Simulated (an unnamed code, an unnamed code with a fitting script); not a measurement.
# Mesh, cutoff and frequencies in RPA: GaP (F-43m)

Wanted: convergence and cost of the RPA correlation energy of GaP (F-43m).

Calculated with the unnamed code; EXX+RPA on LDA, plane waves, norm-conserving pseudopotentials.

In doubt: RPA on norm-conserving files with a d shell is listed as unsure, so the values of those runs are not to be relied on.

## (1) Set-up

The structure is cubic, space group F-43m (No. 216). The conventional cell has a = 5.451 Å, b = 5.451 Å, c = 5.451 Å, α = 90.00°, β = 90.00°, γ = 90.00°. Nearest to Ga lie 4 P at 2.36 Å. Nearest to P lie 4 Ga at 2.36 Å. Farther neighbours are not listed.

The cell and positions come from the Crystallography Open Database and are kept as given unless a step says otherwise. The program's search for lower electronic states was switched off, so nothing shows that the state found is the lowest.

## (2) Base settings, 3×3×3 mesh, cutoffs to 160 eV, 186 empty bands

The RPA correlation energy is summed at several response cutoffs, since it converges slowly from above.

Contents of input.yaml:

```yaml
crystal:
  lattice:
    - [0.0, 2.72525, 2.72525]
    - [2.72525, 0.0, 2.72525]
    - [2.72525, 2.72525, 0.0]
  atoms:
    - { symbol: Ga, position: [0.0, 0.0, 0.0] }
    - { symbol: P, position: [0.75, 0.75, 0.75] }
kpoints:
  mp_grid: { grid: [3, 3, 3] }
hamiltonian:
  xc: lda
  pseudopotentials: { kind: nc, xc_functional: pbe }
scf:
  occupations: { method: fixed }
  lower_state_search: "off"
  convergence: { dr2_threshold: 1.0e-09 }
output:
  rpa_energy:
    ecut_chi_ladder: [96, 112, 128, 144, 160]
    long_wavelength: optical_limit
    n_empty_bands: 186
basis:
  ecutwfc: 1088.45545
  xc_grid: 3
```

Command:

```console
$ dft run input.yaml --threads 8 --pin off --max-ram 18432MiB --backend cpu --events-out ev --progress --plain --runs-dir out
```

The program printed:

```text
Engine: dft, aarch64-unknown-linux-gnu
Pseudopotentials: kind: nc
Pseudopotential: Ga, nc, valence charge 13, recommended cutoff 1088.45545 eV (normal), Ga.nc.paw
Pseudopotential: P, nc, valence charge 5, recommended cutoff 598.650497 eV (normal), P.nc.paw
Functional definition: SPW92
  exchange = slater_x
  correlation = pw_c
Crystal: 2 atoms, lattice volume = 40.481 Å³
Basis set: ecut = 1088.45545 eV, 3287 PW (Γ), exchange–correlation on 135×135×135 points (27 copies of the dense FFT grid, shifted against one another)
Bands: 13, of which v1, the nominal top of the filled ones, is band 9 counted from 1 (8 counted from 0)
Symmetry: 24 space group operations
Space group: F-43m (ITA 216), of the structure as read, at distance tolerance 3.4e-5 Å
k-points: 4 of 27 (time reversal used)
Non-local potential: Ga, projectors of the file, l = 0: 2, l = 1: 2, l = 2: 2
Non-local potential: P, projectors of the file, l = 0: 2, l = 1: 2, l = 2: 2
Initial density: superposition of atomic densities (chi_scale 0.1, normalization cell, long waves kept (reshape's long-wave potential 0.00 eV rms))
Initial wavefunctions: pseudopotential atomic-orbital guess
Functional: x = slater, c = lda
SCF iter   1: F=—  HF=-2260.709165 eV  |F-HF|=—  |Δ(HF+E_count)|=         —  Δρ=4.62e-2  dr2=7.80e-1  ethr=3.10e-3  ⟨swp⟩=5.2  Hψ=287  notcnv=0  defer=5
preconditioner: auto → none  [insulator: Δε(μ)=1.679 eV  Ē_g=15.144 eV  n_scr=14 (ndim 8)  ℏωp=24.8 eV  f_vac=0.000  ε∞_Penn≈3.7]
SCF iter   2: F=—  HF=-2260.476165 eV  |F-HF|=—  |Δ(HF+E_count)|=   2.33e-1  Δρ=1.81e-2  dr2=1.05e-1  ethr=3.10e-3  ⟨swp⟩=3.5  Hψ=133  notcnv=0  defer=5
SCF iter   3: F=—  HF=-2260.450773 eV  |F-HF|=—  |Δ(HF+E_count)|=   2.54e-2  Δρ=5.11e-3  dr2=1.07e-2  ethr=5.82e-4  ⟨swp⟩=3.0  Hψ=79  notcnv=0  defer=5
SCF iter   4: F=—  HF=-2260.447742 eV  |F-HF|=—  |Δ(HF+E_count)|=   3.03e-3  Δρ=9.58e-4  dr2=1.49e-4  ethr=5.93e-5  ⟨swp⟩=2.8  Hψ=93  notcnv=0  defer=5
SCF iter   5: F=—  HF=-2260.447726 eV  |F-HF|=—  |Δ(HF+E_count)|=   1.67e-5  Δρ=5.59e-5  dr2=6.87e-7  ethr=8.28e-7  ⟨swp⟩=2.2  Hψ=84  notcnv=0  defer=5
SCF iter   6: F=—  HF=-2260.447726 eV  |F-HF|=—  |Δ(HF+E_count)|=   1.73e-8  Δρ=8.69e-6  dr2=1.47e-8  ethr=3.82e-9  ⟨swp⟩=2.0  Hψ=71  notcnv=0  defer=5
SCF iter   7: F=-2260.447726 eV  HF=-2260.447726 eV  |F-HF|=3.42e-10  |Δ(HF+E_count)|=   3.22e-9  Δρ=2.58e-6  dr2=8.38e-10  ethr=5.56e-12  ⟨swp⟩=6.5  Hψ=279  notcnv=0
SCF 1 converged in 7 iterations: F = -2260.447726 eV  dr2 = 8.38e-10
NSCF: frozen V_eff on 4 k-points
EXX+RPA screening: q 1/4 (q-point 4)
EXX+RPA screening: q 2/4
EXX+RPA screening: q 3/4
EXX+RPA screening: q 4/4 (q-point 1)
NSCF: frozen V_eff on 1 k-points
NSCF: frozen V_eff on 1 k-points
[...]
SCF converged after 7 iterations
Free energy (F): -2260.447726 eV
Harris-Foulkes:  -2260.447726 eV  (|F-HF|=3.42e-10)
Internal energy: -2260.447726 eV  (E = F + TS)
E sigma→0 (E₀):  -2260.447726 eV
Fermi energy:    7.590761 eV
--- Per-component energies (eV) ---
  E_band       = -50.075686
  E_kinetic    = 1759.802727
  E_local      = -2023.227085  (includes V_loc(G=0)·N_el)
  E_nonlocal   = -776.280012
  E_hartree    = 707.420588
  E_xc         = -615.519000
  E_vxc        = -425.213379  (∫ρ·V_xc dr)
  E_ewald      = -1312.644944
  E_smearing   = -0.000000  (= −TS)
  E_closure    = -0.000000  (closes the sum)
  Σ components = -2260.447726   (vs F -2260.447726, Δ=0.00e0)
--- Band table (eV) ---
  k-point 0: bands = [... 5 lower, -5.0381, 7.5908, 7.5908, 7.5908, 9.0798, 11.2139, 11.2139, 11.2139]
  k-point 1: bands = [... 5 lower, -3.7046, 2.1955, 6.6353, 6.6353, 9.1696, 12.1758, 12.1758, 14.9479]
  k-point 2: bands = [... 5 lower, -3.2309, 2.3690, 5.2702, 5.2702, 9.0450, 10.2330, 15.5848, 15.5848]
  k-point 3: bands = [... 5 lower, -2.2077, 0.9933, 3.3830, 5.5573, 9.8150, 13.3792, 14.7346, 15.0593]
--- EXX+RPA: 3×3×3 mesh (4 irreducible q, 35/108 k–q pairs), 195 bands' worth read of 200 solved (the sum completed by the states above those read; Γ's head and wings end at those read), 9 occupied, 14 to 15 frequency nodes, the response taken to reach 1101.5 eV, pair-density box ratio 4, q→0 included in E_x (Coulomb truncated on the Wigner–Seitz cell) and E_c (k·p head, wings) ---
  smallest occupied→empty transition 1.454e0 eV, smallest direct gap 1.489e0 eV
  indirect gap at most 1.454e0 eV, over 4 k-points of the mesh
  q→0 term of E_c: -0.631 eV. Its linear part alone, which the term's logarithm partly gives back, by the exact frequency integral: -0.952 eV, with the singular values of its first-order overlaps capped at one, above which no states can give them; of that, -0.186 eV (19.5 %) stands at the cap, where the true value lies between nought and that figure. Uncapped it would be -1.086 eV. The k-point off which, with its ima [...]
  E_x                     =      -226.796044 eV
  E_xc[n_v+n_c], E_xc[n_v] =      -615.519003, -286.305468 eV (parent functional, the pass's orbitals; any nonlocal part keeps n_c)
  E_c ladder  E_cut^χ (eV)   ⟨N_G⟩      E_cut^sphere (eV)      E_c (eV)
                   96.00       84.3             94.42        -23.115781
                  112.00      107.1            110.71        -25.004698
                  128.00      135.1            129.25        -26.769677
                  144.00      158.5            143.78        -27.928793
                  160.00      186.3            160.13        -29.043218
  E_c(E_cut→∞)            =       -33.674915 ± 0.387024 eV  (E_cut^-3/2 fit over 5 rungs)
  S(q), 3 of 3 wave vectors   |q| (1/Å)       S_0(q)   S_0 (bands read)   S_RPA(q)   (top rung; structure_factors; the frequency nodes sum S_0 to within 9.8e-7)
    ( 0.0000,  0.0000,  0.3333)    0.66555     0.101423           0.097040   0.050880
    ( 0.0000,  0.3333,  0.3333)    0.76851     0.131733           0.125884   0.067774
    ( 0.0000,  0.3333, -0.3333)    1.08684     0.215432           0.203689   0.126577
  core–valence xc dropped  : E_EXX =     -1871.724767 eV   E_EXX+RPA =     -1905.399682 eV
  core–valence xc semilocal: E_EXX =     -2200.938302 eV   E_EXX+RPA =     -2234.613216 eV
```

The job ended after 5.5 s (8 threads of Arm Neoverse V2, shared host; peak memory 1 GiB; 33 s of CPU time).

Reading the cycles: dr2 is the Hartree energy of the density residual (eV), the measure of convergence; HF is the Harris–Foulkes estimate of the energy, which meets the free energy F at convergence.

Numbers from this step:

| Property | Result |
| --- | --- |
| exact exchange energy | -226.7960 eV |
| RPA correlation energy | -33.67 eV |

Extrapolated from these cutoffs, the correlation energy is -16.84 eV per atom (fit error 0.19); such a limit moves with the range of cutoffs.

RPA ladder, by row:

| response cutoff (eV) | mean plane waves | sphere-equivalent cutoff (eV) | correlation energy (eV) |
| --- | --- | --- | --- |
| 96 | 84.33 | 94.42 | -23.12 |
| 112 | 107.1 | 110.7 | -25 |
| 128 | 135.1 | 129.3 | -26.77 |
| 144 | 158.5 | 143.8 | -27.93 |
| 160 | 186.3 | 160.1 | -29.04 |

## (3) Base settings, 3×3×3 mesh, cutoffs to 160 eV, 195 empty bands, volume +5 %

The cell differs from the one that the last finished run ended in (a 3.854 → 3.917 Å, b 3.854 → 3.917 Å, c 3.854 → 3.917 Å).

input.yaml, the sections that differ from step 2:

```yaml
crystal:
  lattice:
    - [0.0, 2.7699341714, 2.7699341714]
    - [2.7699341714, 0.0, 2.7699341714]
    - [2.7699341714, 2.7699341714, 0.0]
  atoms:
    - { symbol: Ga, position: [0.0, 0.0, 0.0] }
    - { symbol: P, position: [0.75, 0.75, 0.75] }
output:
  rpa_energy:
    ecut_chi_ladder: [96, 112, 128, 144, 160]
    long_wavelength: optical_limit
    n_empty_bands: 195
# kpoints, hamiltonian, scf, basis: as in step 2
```

The program printed:

```text
[...]
Crystal: 2 atoms, lattice volume = 42.505 Å³
Basis set: ecut = 1088.45545 eV, 3479 PW (Γ), exchange–correlation on 135×135×135 points (27 copies of the dense FFT grid, shifted against one another)
Bands: 13, of which v1, the nominal top of the filled ones, is band 9 counted from 1 (8 counted from 0)
Symmetry: 24 space group operations
[...]
k-points: 4 of 27 (time reversal used)
[...]
E_c(E_cut→∞)            =       -33.748061 ± 0.368533 eV  (E_cut^-3/2 fit over 5 rungs)
[...]
( 0.0000,  0.0000,  0.3333)    0.65482     0.100633           0.096446   0.050194
    ( 0.0000,  0.3333,  0.3333)    0.75612     0.130829           0.125241   0.066888
    ( 0.0000,  0.3333, -0.3333)    1.06931     0.213396           0.202176   0.124897
  core–valence xc dropped  : E_EXX =     -1871.626868 eV   E_EXX+RPA =     -1905.374929 eV
  core–valence xc semilocal: E_EXX =     -2200.846768 eV   E_EXX+RPA =     -2234.594829 eV
[key lines of the parts left out:]
SCF converged after 8 iterations
Free energy (F): -2260.411855 eV
Fermi energy:    6.962909 eV
```

Wall time 6.5 s (8 threads); peak memory 1 GiB.

This step gave:

| Quantity | Value |
| --- | --- |
| exact exchange energy | -226.0196 eV |
| RPA correlation energy | -33.75 eV |

Extrapolated from these cutoffs, the correlation energy is -16.87 eV per atom (fit error 0.18); such a limit moves with the range of cutoffs.

RPA ladder, by row:

| response cutoff (eV) | mean plane waves | sphere-equivalent cutoff (eV) | correlation energy (eV) |
| --- | --- | --- | --- |
| 96 | 90.56 | 95.84 | -23.31 |
| 112 | 115.5 | 112.7 | -25.23 |
| 128 | 139.5 | 127.8 | -26.67 |
| 144 | 169.4 | 145.5 | -28.07 |
| 160 | 192.9 | 158.7 | -28.96 |

## (4) Response cutoff, 3×3×3 mesh, cutoffs to 90 eV, 78 empty bands

input.yaml, the sections that differ from step 3:

```yaml
crystal:
  lattice:
    - [0.0, 2.72525, 2.72525]
    - [2.72525, 0.0, 2.72525]
    - [2.72525, 2.72525, 0.0]
  atoms:
    - { symbol: Ga, position: [0.0, 0.0, 0.0] }
    - { symbol: P, position: [0.75, 0.75, 0.75] }
output:
  rpa_energy:
    ecut_chi_ladder: [54, 63, 72, 81, 90]
    long_wavelength: optical_limit
    n_empty_bands: 78
# kpoints, hamiltonian, scf, basis: as in step 3
```

The program printed:

```text
[...]
Crystal: 2 atoms, lattice volume = 40.481 Å³
Basis set: ecut = 1088.45545 eV, 3287 PW (Γ), exchange–correlation on 135×135×135 points (27 copies of the dense FFT grid, shifted against one another)
Bands: 13, of which v1, the nominal top of the filled ones, is band 9 counted from 1 (8 counted from 0)
Symmetry: 24 space group operations
[...]
k-points: 4 of 27 (time reversal used)
[...]
E_c(E_cut→∞)            =       -26.993368 ± 0.631726 eV  (E_cut^-3/2 fit over 5 rungs)
[...]
( 0.0000,  0.0000,  0.3333)    0.66555     0.101423           0.091495   0.051277
    ( 0.0000,  0.3333,  0.3333)    0.76851     0.131733           0.118505   0.068318
    ( 0.0000,  0.3333, -0.3333)    1.08684     0.215432           0.189038   0.127622
  core–valence xc dropped  : E_EXX =     -1871.724767 eV   E_EXX+RPA =     -1898.718135 eV
  core–valence xc semilocal: E_EXX =     -2200.938302 eV   E_EXX+RPA =     -2227.931670 eV
[key lines of the parts left out:]
SCF converged after 7 iterations
Free energy (F): -2260.447726 eV
Fermi energy:    7.590761 eV
```

The job ended after 2.5 s (8 threads; peak memory 0.49 GiB).

Numbers from this step:

* exact exchange energy: -226.7960 eV
* RPA correlation energy: -26.99 eV

Extrapolated from these cutoffs, the correlation energy is -13.50 eV per atom (fit error 0.32); such a limit moves with the range of cutoffs.

## (5) Response cutoff, 3×3×3 mesh, cutoffs to 90 eV, 82 empty bands, volume +5 %

input.yaml, the sections that differ from step 4:

```yaml
crystal:
  lattice:
    - [0.0, 2.7699341714, 2.7699341714]
    - [2.7699341714, 0.0, 2.7699341714]
    - [2.7699341714, 2.7699341714, 0.0]
  atoms:
    - { symbol: Ga, position: [0.0, 0.0, 0.0] }
    - { symbol: P, position: [0.75, 0.75, 0.75] }
output:
  rpa_energy:
    ecut_chi_ladder: [54, 63, 72, 81, 90]
    long_wavelength: optical_limit
    n_empty_bands: 82
# kpoints, hamiltonian, scf, basis: as in step 4
```

The program printed:

```text
[...]
Crystal: 2 atoms, lattice volume = 42.505 Å³
Basis set: ecut = 1088.45545 eV, 3479 PW (Γ), exchange–correlation on 135×135×135 points (27 copies of the dense FFT grid, shifted against one another)
Bands: 13, of which v1, the nominal top of the filled ones, is band 9 counted from 1 (8 counted from 0)
Symmetry: 24 space group operations
[...]
k-points: 4 of 27 (time reversal used)
[...]
E_c(E_cut→∞)            =       -27.313717 ± 0.564140 eV  (E_cut^-3/2 fit over 5 rungs)
[...]
( 0.0000,  0.0000,  0.3333)    0.65482     0.100633           0.091116   0.050616
    ( 0.0000,  0.3333,  0.3333)    0.75612     0.130829           0.118144   0.067446
    ( 0.0000,  0.3333, -0.3333)    1.06931     0.213396           0.188093   0.125792
  core–valence xc dropped  : E_EXX =     -1871.626868 eV   E_EXX+RPA =     -1898.940585 eV
  core–valence xc semilocal: E_EXX =     -2200.846768 eV   E_EXX+RPA =     -2228.160484 eV
[key lines of the parts left out:]
SCF converged after 8 iterations
Free energy (F): -2260.411855 eV
Fermi energy:    6.962909 eV
```

Elapsed: 2.7 s, on 8 threads; peak memory 0.52 GiB; 16 s of CPU time.

Numbers from this step:

- exact exchange energy: -226.0196 eV
- RPA correlation energy: -27.31 eV

Extrapolated from these cutoffs, the correlation energy is -13.66 eV per atom (fit error 0.28); such a limit moves with the range of cutoffs.

## (6) Response cutoff, 3×3×3 mesh, cutoffs to 240 eV, 341 empty bands

input.yaml, the sections that differ from step 5:

```yaml
crystal:
  lattice:
    - [0.0, 2.72525, 2.72525]
    - [2.72525, 0.0, 2.72525]
    - [2.72525, 2.72525, 0.0]
  atoms:
    - { symbol: Ga, position: [0.0, 0.0, 0.0] }
    - { symbol: P, position: [0.75, 0.75, 0.75] }
output:
  rpa_energy:
    ecut_chi_ladder: [144, 168, 192, 216, 240]
    long_wavelength: optical_limit
    n_empty_bands: 341
# kpoints, hamiltonian, scf, basis: as in step 5
```

The program printed:

```text
[...]
Crystal: 2 atoms, lattice volume = 40.481 Å³
Basis set: ecut = 1088.45545 eV, 3287 PW (Γ), exchange–correlation on 135×135×135 points (27 copies of the dense FFT grid, shifted against one another)
Bands: 13, of which v1, the nominal top of the filled ones, is band 9 counted from 1 (8 counted from 0)
Symmetry: 24 space group operations
[...]
k-points: 4 of 27 (time reversal used)
[...]
E_c(E_cut→∞)            =       -36.216585 ± 0.150340 eV  (E_cut^-3/2 fit over 5 rungs)
[...]
( 0.0000,  0.0000,  0.3333)    0.66555     0.101423           0.099243   0.050801
    ( 0.0000,  0.3333,  0.3333)    0.76851     0.131733           0.128822   0.067672
    ( 0.0000,  0.3333, -0.3333)    1.08684     0.215432           0.209578   0.126333
  core–valence xc dropped  : E_EXX =     -1871.724767 eV   E_EXX+RPA =     -1907.941352 eV
  core–valence xc semilocal: E_EXX =     -2200.938302 eV   E_EXX+RPA =     -2237.154886 eV
[key lines of the parts left out:]
SCF converged after 7 iterations
Free energy (F): -2260.447726 eV
Fermi energy:    7.590761 eV
```

Wall time 15 s (8 threads); peak memory 1.9 GiB.

This step gave:

```
exact exchange energy  : -226.7960 eV
RPA correlation energy : -36.22 eV
```

Extrapolated from these cutoffs, the correlation energy is -18.11 eV per atom (fit error 0.08); such a limit moves with the range of cutoffs.

## (7) Response cutoff, 3×3×3 mesh, cutoffs to 240 eV, 358 empty bands, volume +5 %

input.yaml, the sections that differ from step 6:

```yaml
crystal:
  lattice:
    - [0.0, 2.7699341714, 2.7699341714]
    - [2.7699341714, 0.0, 2.7699341714]
    - [2.7699341714, 2.7699341714, 0.0]
  atoms:
    - { symbol: Ga, position: [0.0, 0.0, 0.0] }
    - { symbol: P, position: [0.75, 0.75, 0.75] }
output:
  rpa_energy:
    ecut_chi_ladder: [144, 168, 192, 216, 240]
    long_wavelength: optical_limit
    n_empty_bands: 358
# kpoints, hamiltonian, scf, basis: as in step 6
```

The program printed:

```text
[...]
Crystal: 2 atoms, lattice volume = 42.505 Å³
Basis set: ecut = 1088.45545 eV, 3479 PW (Γ), exchange–correlation on 135×135×135 points (27 copies of the dense FFT grid, shifted against one another)
Bands: 13, of which v1, the nominal top of the filled ones, is band 9 counted from 1 (8 counted from 0)
Symmetry: 24 space group operations
[...]
k-points: 4 of 27 (time reversal used)
[...]
E_c(E_cut→∞)            =       -36.252088 ± 0.147879 eV  (E_cut^-3/2 fit over 5 rungs)
[...]
( 0.0000,  0.0000,  0.3333)    0.65482     0.100633           0.098577   0.050122
    ( 0.0000,  0.3333,  0.3333)    0.75612     0.130829           0.128084   0.066786
    ( 0.0000,  0.3333, -0.3333)    1.06931     0.213396           0.207874   0.124624
  core–valence xc dropped  : E_EXX =     -1871.626868 eV   E_EXX+RPA =     -1907.878956 eV
  core–valence xc semilocal: E_EXX =     -2200.846768 eV   E_EXX+RPA =     -2237.098855 eV
[key lines of the parts left out:]
SCF converged after 8 iterations
Free energy (F): -2260.411855 eV
Fermi energy:    6.962909 eV
```

Run time: 16 s. Hardware: 8 threads; peak memory 2.1 GiB.

This step gave:

| Quantity | Value |
| --- | --- |
| exact exchange energy | -226.0196 eV |
| RPA correlation energy | -36.25 eV |

Extrapolated from these cutoffs, the correlation energy is -18.13 eV per atom (fit error 0.07); such a limit moves with the range of cutoffs.

## (8) Bands, 3×3×3 mesh, cutoffs to 160 eV, 16 empty bands

input.yaml, the sections that differ from step 7:

```yaml
crystal:
  lattice:
    - [0.0, 2.72525, 2.72525]
    - [2.72525, 0.0, 2.72525]
    - [2.72525, 2.72525, 0.0]
  atoms:
    - { symbol: Ga, position: [0.0, 0.0, 0.0] }
    - { symbol: P, position: [0.75, 0.75, 0.75] }
output:
  rpa_energy:
    ecut_chi_ladder: [96, 112, 128, 144, 160]
    long_wavelength: optical_limit
    n_empty_bands: 16
# kpoints, hamiltonian, scf, basis: as in step 7
```

The program printed:

```text
[...]
Crystal: 2 atoms, lattice volume = 40.481 Å³
Basis set: ecut = 1088.45545 eV, 3287 PW (Γ), exchange–correlation on 135×135×135 points (27 copies of the dense FFT grid, shifted against one another)
Bands: 13, of which v1, the nominal top of the filled ones, is band 9 counted from 1 (8 counted from 0)
Symmetry: 24 space group operations
[...]
k-points: 4 of 27 (time reversal used)
[...]
E_c(E_cut→∞)            =       -33.944346 ± 0.397323 eV  (E_cut^-3/2 fit over 5 rungs)
[...]
( 0.0000,  0.0000,  0.3333)    0.66555     0.101423           0.082283   0.050858
    ( 0.0000,  0.3333,  0.3333)    0.76851     0.131733           0.106234   0.067744
    ( 0.0000,  0.3333, -0.3333)    1.08684     0.215432           0.164012   0.126529
  core–valence xc dropped  : E_EXX =     -1871.724767 eV   E_EXX+RPA =     -1905.669113 eV
  core–valence xc semilocal: E_EXX =     -2200.938302 eV   E_EXX+RPA =     -2234.882648 eV
[key lines of the parts left out:]
SCF converged after 7 iterations
Free energy (F): -2260.447726 eV
Fermi energy:    7.590761 eV
```

Wall time 2 s (8 threads); peak memory 0.35 GiB.

Numbers from this step:

```
exact exchange energy  : -226.7960 eV
RPA correlation energy : -33.94 eV
```

Extrapolated from these cutoffs, the correlation energy is -16.97 eV per atom (fit error 0.20); such a limit moves with the range of cutoffs.

[end of part 1 of 4]

[Paths, hosts, dates, memory and timing lines, banners, echoed tables and standing remarks are left out of the program output.]

[Logs are printed without paths, hosts, clocks, repeated set-up lines and the standing remarks that a program may print on its own settings, such as how far it seeks lower states.]

[Runs of the session that timed out or met a known fault of the program may be left out.]

[Hosts, paths, dates, database ids (printed as entryN), source tags and the programs' standing remarks are cut or masked in the printed files.]
